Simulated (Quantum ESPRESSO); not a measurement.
# 2H-WTe2, 1 layer, stepped through biaxial strain, part 5 of 6

Aim: how the results for 2H-WTe2, 1 layer change with biaxial strain.

Quantum ESPRESSO 7.5; plane-wave DFT, PBE, GBRV ultrasoft pseudopotentials.

So far. Step 6 (Band structure, -4 %): Along this path the valence top lies at K and the conduction bottom between K and Γ. Step 7 (Relaxation with pw.x, -3 %): The relaxation lowers the energy by 10 meV an atom.

## (9) Relaxing the ions, 3 %

Contents of m7.relax.in:

```
&control
  prefix = 'm7.relax'
  outdir = './out'
  pseudo_dir = './pseudo'
  nstep = 40
  forc_conv_thr = 0.0003
  calculation = 'relax'
  tstress = .true.
/
&system
  ibrav = 0
  nat = 3
  ntyp = 2
  ecutwfc = 50
  ecutrho = 250
  occupations = 'smearing'
  smearing = 'fd'
  degauss = 0.002
/
&electrons
  conv_thr = 1e-09
  mixing_beta = 0.4
  electron_maxstep = 120
  mixing_mode = 'plain'
/
&ions
/
ATOMIC_SPECIES
  Te  127.6000  te_pbe_v1.uspp.F.UPF
  W   183.8400  w_pbe_v1.2.uspp.F.UPF
CELL_PARAMETERS angstrom
  3.67427471000000 0.00000000000000 0.00000000000000
  -1.83713735500000 3.18201523952000 0.00000000000000
  0.00000000000000 0.00000000000000 18.98363184400000
ATOMIC_POSITIONS crystal
  Te  0.333333333300 0.666666666700 0.404200749900
  W   0.000000000000 0.000000000000 0.500000000000
  Te  0.333333333300 0.666666666700 0.595799250100
K_POINTS automatic
  12 12 1 0 0 0
```

Run with:

```console
$ OMP_NUM_THREADS=1 mpirun -n 4 pw.x -nk 4 -in m7.relax.in > m7.relax.out
```

Log:

```text
[banner, memory and clock lines left out]
Program PWSCF v.7.5 starts
[...]
Message from routine setup:
[...]
number of electrons       =        26.00
     number of Kohn-Sham states=           17
     kinetic-energy cutoff     =      50.0000  Ry
     charge density cutoff     =     250.0000  Ry
[...]
number of k points=    19  Fermi-Dirac smearing, width (Ry)=  0.0020
[...]
Dense  grid:   100051 G-vectors     FFT dimensions: (  36,  36, 192)
[...]
negative rho (up, down):  6.032E-02 0.000E+00
     Starting wfcs are   21 randomized atomic wfcs
[...]
negative rho (up, down):  6.222E-02 0.000E+00
[...]
estimated scf accuracy    <       0.09776936 Ry
[...]
negative rho (up, down):  6.255E-02 0.000E+00
[...]
estimated scf accuracy    <       0.13570127 Ry
[...]
negative rho (up, down):  6.430E-02 0.000E+00
[...]
estimated scf accuracy    <       0.01208231 Ry
[...]
negative rho (up, down):  6.533E-02 0.000E+00
[...]
estimated scf accuracy    <       0.00086902 Ry
[...]
negative rho (up, down):  6.539E-02 0.000E+00
[...]
estimated scf accuracy    <       0.00022230 Ry
[...]
negative rho (up, down):  6.538E-02 0.000E+00
[...]
estimated scf accuracy    <       0.00005462 Ry
[...]
negative rho (up, down):  6.530E-02 0.000E+00
[...]
estimated scf accuracy    <       0.00000370 Ry
[...]
negative rho (up, down):  6.522E-02 0.000E+00
[...]
estimated scf accuracy    <       0.00000044 Ry
[...]
negative rho (up, down):  6.517E-02 0.000E+00
[...]
estimated scf accuracy    <       0.00000012 Ry
[...]
negative rho (up, down):  6.517E-02 0.000E+00
[...]
estimated scf accuracy    <       0.00000007 Ry
[...]
negative rho (up, down):  6.516E-02 0.000E+00
[...]
estimated scf accuracy    <          1.4E-09 Ry
[...]
negative rho (up, down):  6.516E-02 0.000E+00
[...]
the Fermi energy is     0.8373 ev
!    total energy              =    -212.14129540 Ry
     estimated scf accuracy    <          3.6E-10 Ry
     smearing contrib. (-TS)   =      -0.00000000 Ry
     internal energy E=F+TS    =    -212.14129540 Ry
[...]
one-electron contribution =    -734.13957744 Ry
     hartree contribution      =     367.39179144 Ry
     xc contribution           =     -69.99750378 Ry
     ewald contribution        =     224.60399438 Ry
     convergence has been achieved in  12 iterations
     negative rho (up, down):  6.516E-02 0.000E+00
[...]
Total force =     0.030159     Total SCF correction =     0.000040
[...]
negative rho (up, down):  6.516E-02 0.000E+00
[...]
negative rho (up, down):  6.515E-02 0.000E+00
[...]
negative rho (up, down):  6.516E-02 0.000E+00
[...]
estimated scf accuracy    <       0.00006085 Ry
[...]
negative rho (up, down):  6.515E-02 0.000E+00
[...]
estimated scf accuracy    <       0.00011922 Ry
[...]
negative rho (up, down):  6.515E-02 0.000E+00
[...]
estimated scf accuracy    <       0.00000479 Ry
[...]
negative rho (up, down):  6.515E-02 0.000E+00
[...]
estimated scf accuracy    <       0.00000075 Ry
[...]
negative rho (up, down):  6.515E-02 0.000E+00
[...]
estimated scf accuracy    <       0.00000006 Ry
[...]
negative rho (up, down):  6.515E-02 0.000E+00
[...]
estimated scf accuracy    <       0.00000005 Ry
[...]
negative rho (up, down):  6.515E-02 0.000E+00
[...]
estimated scf accuracy    <          2.1E-09 Ry
[...]
negative rho (up, down):  6.515E-02 0.000E+00
[...]
the Fermi energy is     0.8127 ev
!    total energy              =    -212.14208553 Ry
     estimated scf accuracy    <          5.0E-10 Ry
     smearing contrib. (-TS)   =      -0.00000000 Ry
     internal energy E=F+TS    =    -212.14208553 Ry
[...]
one-electron contribution =    -736.25910765 Ry
     hartree contribution      =     368.44547792 Ry
     xc contribution           =     -70.01266404 Ry
     ewald contribution        =     225.68420825 Ry
     convergence has been achieved in   8 iterations
     negative rho (up, down):  6.515E-02 0.000E+00
[...]
Total force =     0.022192     Total SCF correction =     0.000056
[...]
negative rho (up, down):  6.515E-02 0.000E+00
[...]
negative rho (up, down):  6.514E-02 0.000E+00
[...]
negative rho (up, down):  6.515E-02 0.000E+00
[...]
estimated scf accuracy    <       0.00007399 Ry
[...]
negative rho (up, down):  6.514E-02 0.000E+00
[...]
estimated scf accuracy    <       0.00013852 Ry
[...]
negative rho (up, down):  6.514E-02 0.000E+00
[...]
estimated scf accuracy    <       0.00000527 Ry
[...]
negative rho (up, down):  6.514E-02 0.000E+00
[...]
estimated scf accuracy    <       0.00000088 Ry
[...]
negative rho (up, down):  6.514E-02 0.000E+00
[...]
estimated scf accuracy    <       0.00000005 Ry
[...]
negative rho (up, down):  6.514E-02 0.000E+00
[...]
estimated scf accuracy    <       0.00000004 Ry
[...]
negative rho (up, down):  6.514E-02 0.000E+00
[...]
estimated scf accuracy    <          8.0E-10 Ry
[...]
negative rho (up, down):  6.514E-02 0.000E+00
[...]
estimated scf accuracy    <          1.6E-10 Ry
[...]
negative rho (up, down):  6.514E-02 0.000E+00
[...]
the Fermi energy is     0.7843 ev
!    total energy              =    -212.14267257 Ry
     estimated scf accuracy    <          4.4E-11 Ry
     smearing contrib. (-TS)   =      -0.00000000 Ry
     internal energy E=F+TS    =    -212.14267257 Ry
[...]
one-electron contribution =    -738.59184149 Ry
     hartree contribution      =     369.60532140 Ry
     xc contribution           =     -70.02955342 Ry
     ewald contribution        =     226.87340094 Ry
     convergence has been achieved in   9 iterations
     negative rho (up, down):  6.514E-02 0.000E+00
[...]
Total force =     0.013142     Total SCF correction =     0.000016
[...]
negative rho (up, down):  6.514E-02 0.000E+00
[...]
negative rho (up, down):  6.512E-02 0.000E+00
[...]
negative rho (up, down):  6.514E-02 0.000E+00
[...]
estimated scf accuracy    <       0.00015257 Ry
[...]
negative rho (up, down):  6.512E-02 0.000E+00
[...]
estimated scf accuracy    <       0.00026687 Ry
[...]
negative rho (up, down):  6.512E-02 0.000E+00
[...]
estimated scf accuracy    <       0.00001157 Ry
[...]
negative rho (up, down):  6.511E-02 0.000E+00
[...]
estimated scf accuracy    <       0.00000184 Ry
[...]
negative rho (up, down):  6.512E-02 0.000E+00
[...]
estimated scf accuracy    <       0.00000012 Ry
[...]
negative rho (up, down):  6.512E-02 0.000E+00
[...]
estimated scf accuracy    <       0.00000009 Ry
[...]
negative rho (up, down):  6.512E-02 0.000E+00
[...]
estimated scf accuracy    <          2.2E-09 Ry
[...]
negative rho (up, down):  6.512E-02 0.000E+00
[...]
estimated scf accuracy    <          2.2E-09 Ry
[...]
negative rho (up, down):  6.512E-02 0.000E+00
[...]
estimated scf accuracy    <          2.7E-10 Ry
[...]
negative rho (up, down):  6.512E-02 0.000E+00
[...]
estimated scf accuracy    <          9.7E-11 Ry
[...]
negative rho (up, down):  6.512E-02 0.000E+00
[...]
the Fermi energy is     0.7413 ev
!    total energy              =    -212.14297828 Ry
     estimated scf accuracy    <          4.2E-12 Ry
     smearing contrib. (-TS)   =      -0.00000000 Ry
     internal energy E=F+TS    =    -212.14297828 Ry
[...]
one-electron contribution =    -741.97908344 Ry
     hartree contribution      =     371.28870537 Ry
     xc contribution           =     -70.05445492 Ry
     ewald contribution        =     228.60185471 Ry
     convergence has been achieved in  11 iterations
     negative rho (up, down):  6.512E-02 0.000E+00
[...]
Total force =     0.000566     Total SCF correction =     0.000005
[...]
negative rho (up, down):  6.512E-02 0.000E+00
[...]
negative rho (up, down):  6.512E-02 0.000E+00
[...]
negative rho (up, down):  6.512E-02 0.000E+00
[...]
estimated scf accuracy    <       0.00000025 Ry
[...]
negative rho (up, down):  6.512E-02 0.000E+00
[...]
estimated scf accuracy    <       0.00000043 Ry
[...]
negative rho (up, down):  6.512E-02 0.000E+00
[...]
estimated scf accuracy    <       0.00000002 Ry
[...]
negative rho (up, down):  6.512E-02 0.000E+00
[...]
estimated scf accuracy    <          2.9E-09 Ry
[...]
negative rho (up, down):  6.512E-02 0.000E+00
[...]
estimated scf accuracy    <          1.7E-10 Ry
[...]
negative rho (up, down):  6.512E-02 0.000E+00
[...]
estimated scf accuracy    <          1.0E-10 Ry
[...]
negative rho (up, down):  6.512E-02 0.000E+00
[...]
the Fermi energy is     0.7431 ev
!    total energy              =    -212.14297884 Ry
     estimated scf accuracy    <          1.2E-12 Ry
     smearing contrib. (-TS)   =      -0.00000000 Ry
     internal energy E=F+TS    =    -212.14297883 Ry
[...]
one-electron contribution =    -741.83933799 Ry
     hartree contribution      =     371.21927547 Ry
     xc contribution           =     -70.05341842 Ry
     ewald contribution        =     228.53050211 Ry
     convergence has been achieved in   7 iterations
     negative rho (up, down):  6.512E-02 0.000E+00
[...]
Total force =     0.000013     Total SCF correction =     0.000002
[...]
negative rho (up, down):  6.512E-02 0.000E+00
[...]
```

The job ended after 83 s (4 MPI ranks of Arm Neoverse V2, shared host; peak memory 1 GiB).

Relaxation path:

```
step  energy less that of the first step (eV)  largest force (eV/Å)
   1                                   0.0000                0.5483
   2                                  -0.0108                0.4035
   3                                  -0.0187                0.2389
   4                                  -0.0229                0.0103
   5                                  -0.0229                0.0002
```

The atoms that moved most (Å):

```csv
atom,dx,dy,dz,length
Te1,0.000,0.000,0.041,0.041
Te3,0.000,0.000,-0.041,0.041
```

Final coordinates:

```cif
data_structure
_symmetry_space_group_name_H-M 'P 1'
_symmetry_Int_Tables_number 1
_cell_length_a 3.6743
_cell_length_b 3.6743
_cell_length_c 18.9836
_cell_angle_alpha 90.000
_cell_angle_beta 90.000
_cell_angle_gamma 120.000
_cell_volume 221.95
loop_
_atom_site_label
_atom_site_type_symbol
_atom_site_fract_x
_atom_site_fract_y
_atom_site_fract_z
_atom_site_occupancy
Te1 Te 0.33333 0.66667 0.40636 1
W2 W 0.00000 0.00000 0.50000 1
Te3 Te 0.33333 0.66667 0.59364 1
```

The relaxation lowers the energy by 8 meV an atom.

Read from the output:

```
free energy  : -2886.3523 eV
Fermi energy : 0.7431 eV
```

## (10) Self-consistent run, 3 %

Contents of m7.scf.in:

```
&control
  prefix = 'm7.scf'
  outdir = './out'
  pseudo_dir = './pseudo'
  calculation = 'scf'
  tprnfor = .true.
/
&system
  ibrav = 0
  nat = 3
  ntyp = 2
  ecutwfc = 40
  ecutrho = 200
  occupations = 'smearing'
  smearing = 'fd'
  degauss = 0.002
  nbnd = 17
/
&electrons
  conv_thr = 1e-09
  mixing_beta = 0.4
  electron_maxstep = 120
  mixing_mode = 'plain'
/
ATOMIC_SPECIES
  Te  127.6000  te_pbe_v1.uspp.F.UPF
  W   183.8400  w_pbe_v1.2.uspp.F.UPF
CELL_PARAMETERS angstrom
  3.67427471000000 0.00000000000000 0.00000000000000
  -1.83713735500000 3.18201523952000 0.00000000000000
  0.00000000000000 0.00000000000000 18.98363184400000
ATOMIC_POSITIONS crystal
  Te  0.333333333300 0.666666666700 0.406359469300
  W   0.000000000000 0.000000000000 0.500000000000
  Te  0.333333333300 0.666666666700 0.593640530700
K_POINTS automatic
  12 12 1 0 0 0
```

Run with:

```console
$ OMP_NUM_THREADS=1 mpirun -n 4 pw.x -nk 4 -in m7.scf.in > m7.scf.out
```

Log:

```text
[banner, memory and clock lines left out]
Program PWSCF v.7.5 starts
[...]
Message from routine setup:
[...]
number of electrons       =        26.00
     number of Kohn-Sham states=           17
     kinetic-energy cutoff     =      40.0000  Ry
     charge density cutoff     =     200.0000  Ry
[...]
number of k points=    19  Fermi-Dirac smearing, width (Ry)=  0.0020
[...]
Dense  grid:    71609 G-vectors     FFT dimensions: (  32,  32, 162)
[...]
negative rho (up, down):  6.618E-02 0.000E+00
     Starting wfcs are   21 randomized atomic wfcs
[...]
negative rho (up, down):  6.740E-02 0.000E+00
[...]
estimated scf accuracy    <       0.09486619 Ry
[...]
negative rho (up, down):  6.755E-02 0.000E+00
[...]
estimated scf accuracy    <       0.11856741 Ry
[...]
negative rho (up, down):  6.866E-02 0.000E+00
[...]
estimated scf accuracy    <       0.01088997 Ry
[...]
negative rho (up, down):  6.931E-02 0.000E+00
[...]
estimated scf accuracy    <       0.00079458 Ry
[...]
negative rho (up, down):  6.937E-02 0.000E+00
[...]
estimated scf accuracy    <       0.00018520 Ry
[...]
negative rho (up, down):  6.935E-02 0.000E+00
[...]
estimated scf accuracy    <       0.00003581 Ry
[...]
negative rho (up, down):  6.930E-02 0.000E+00
[...]
estimated scf accuracy    <       0.00000191 Ry
[...]
negative rho (up, down):  6.923E-02 0.000E+00
[...]
estimated scf accuracy    <       0.00000032 Ry
[...]
negative rho (up, down):  6.921E-02 0.000E+00
[...]
estimated scf accuracy    <       0.00000016 Ry
[...]
negative rho (up, down):  6.920E-02 0.000E+00
[...]
estimated scf accuracy    <       0.00000009 Ry
[...]
negative rho (up, down):  6.920E-02 0.000E+00
[...]
estimated scf accuracy    <          2.1E-09 Ry
[...]
negative rho (up, down):  6.920E-02 0.000E+00
[...]
the Fermi energy is     0.7425 ev
!    total energy              =    -212.13775221 Ry
     estimated scf accuracy    <          3.8E-11 Ry
     smearing contrib. (-TS)   =      -0.00000000 Ry
     internal energy E=F+TS    =    -212.13775221 Ry
[...]
one-electron contribution =    -741.82244181 Ry
     hartree contribution      =     371.20830914 Ry
     xc contribution           =     -70.05412166 Ry
     ewald contribution        =     228.53050212 Ry
     convergence has been achieved in  12 iterations
     negative rho (up, down):  6.920E-02 0.000E+00
[...]
Total force =     0.000102     Total SCF correction =     0.000000
[...]
```

Run time: 15 s. Hardware: 4 MPI ranks; peak memory 0.86 GiB.

Numbers from this step:

| Property | Result |
| --- | --- |
| free energy | -2886.2812 eV |
| Fermi energy | 0.7425 eV |
| valence top, on the run's zero | 0.3538 eV |
| conduction bottom, on the run's zero | 1.131 eV |
| gap by band count | 0.7773 eV |

(Part 5 of 6 ends here.)

[Logs are printed without paths, hosts, clocks, repeated set-up lines and the standing remarks that a program may print on its own settings, such as how far it seeks lower states.]

[Hosts, paths, dates, database ids (printed as entryN), source tags and the programs' standing remarks are cut or masked in the printed files.]

[Maps of the electrostatic potential energy from the unnamed code leave out the sawtooth potential of an applied field or a dipole correction, so their vacuum need not be flat; planar profiles and work functions include it.]
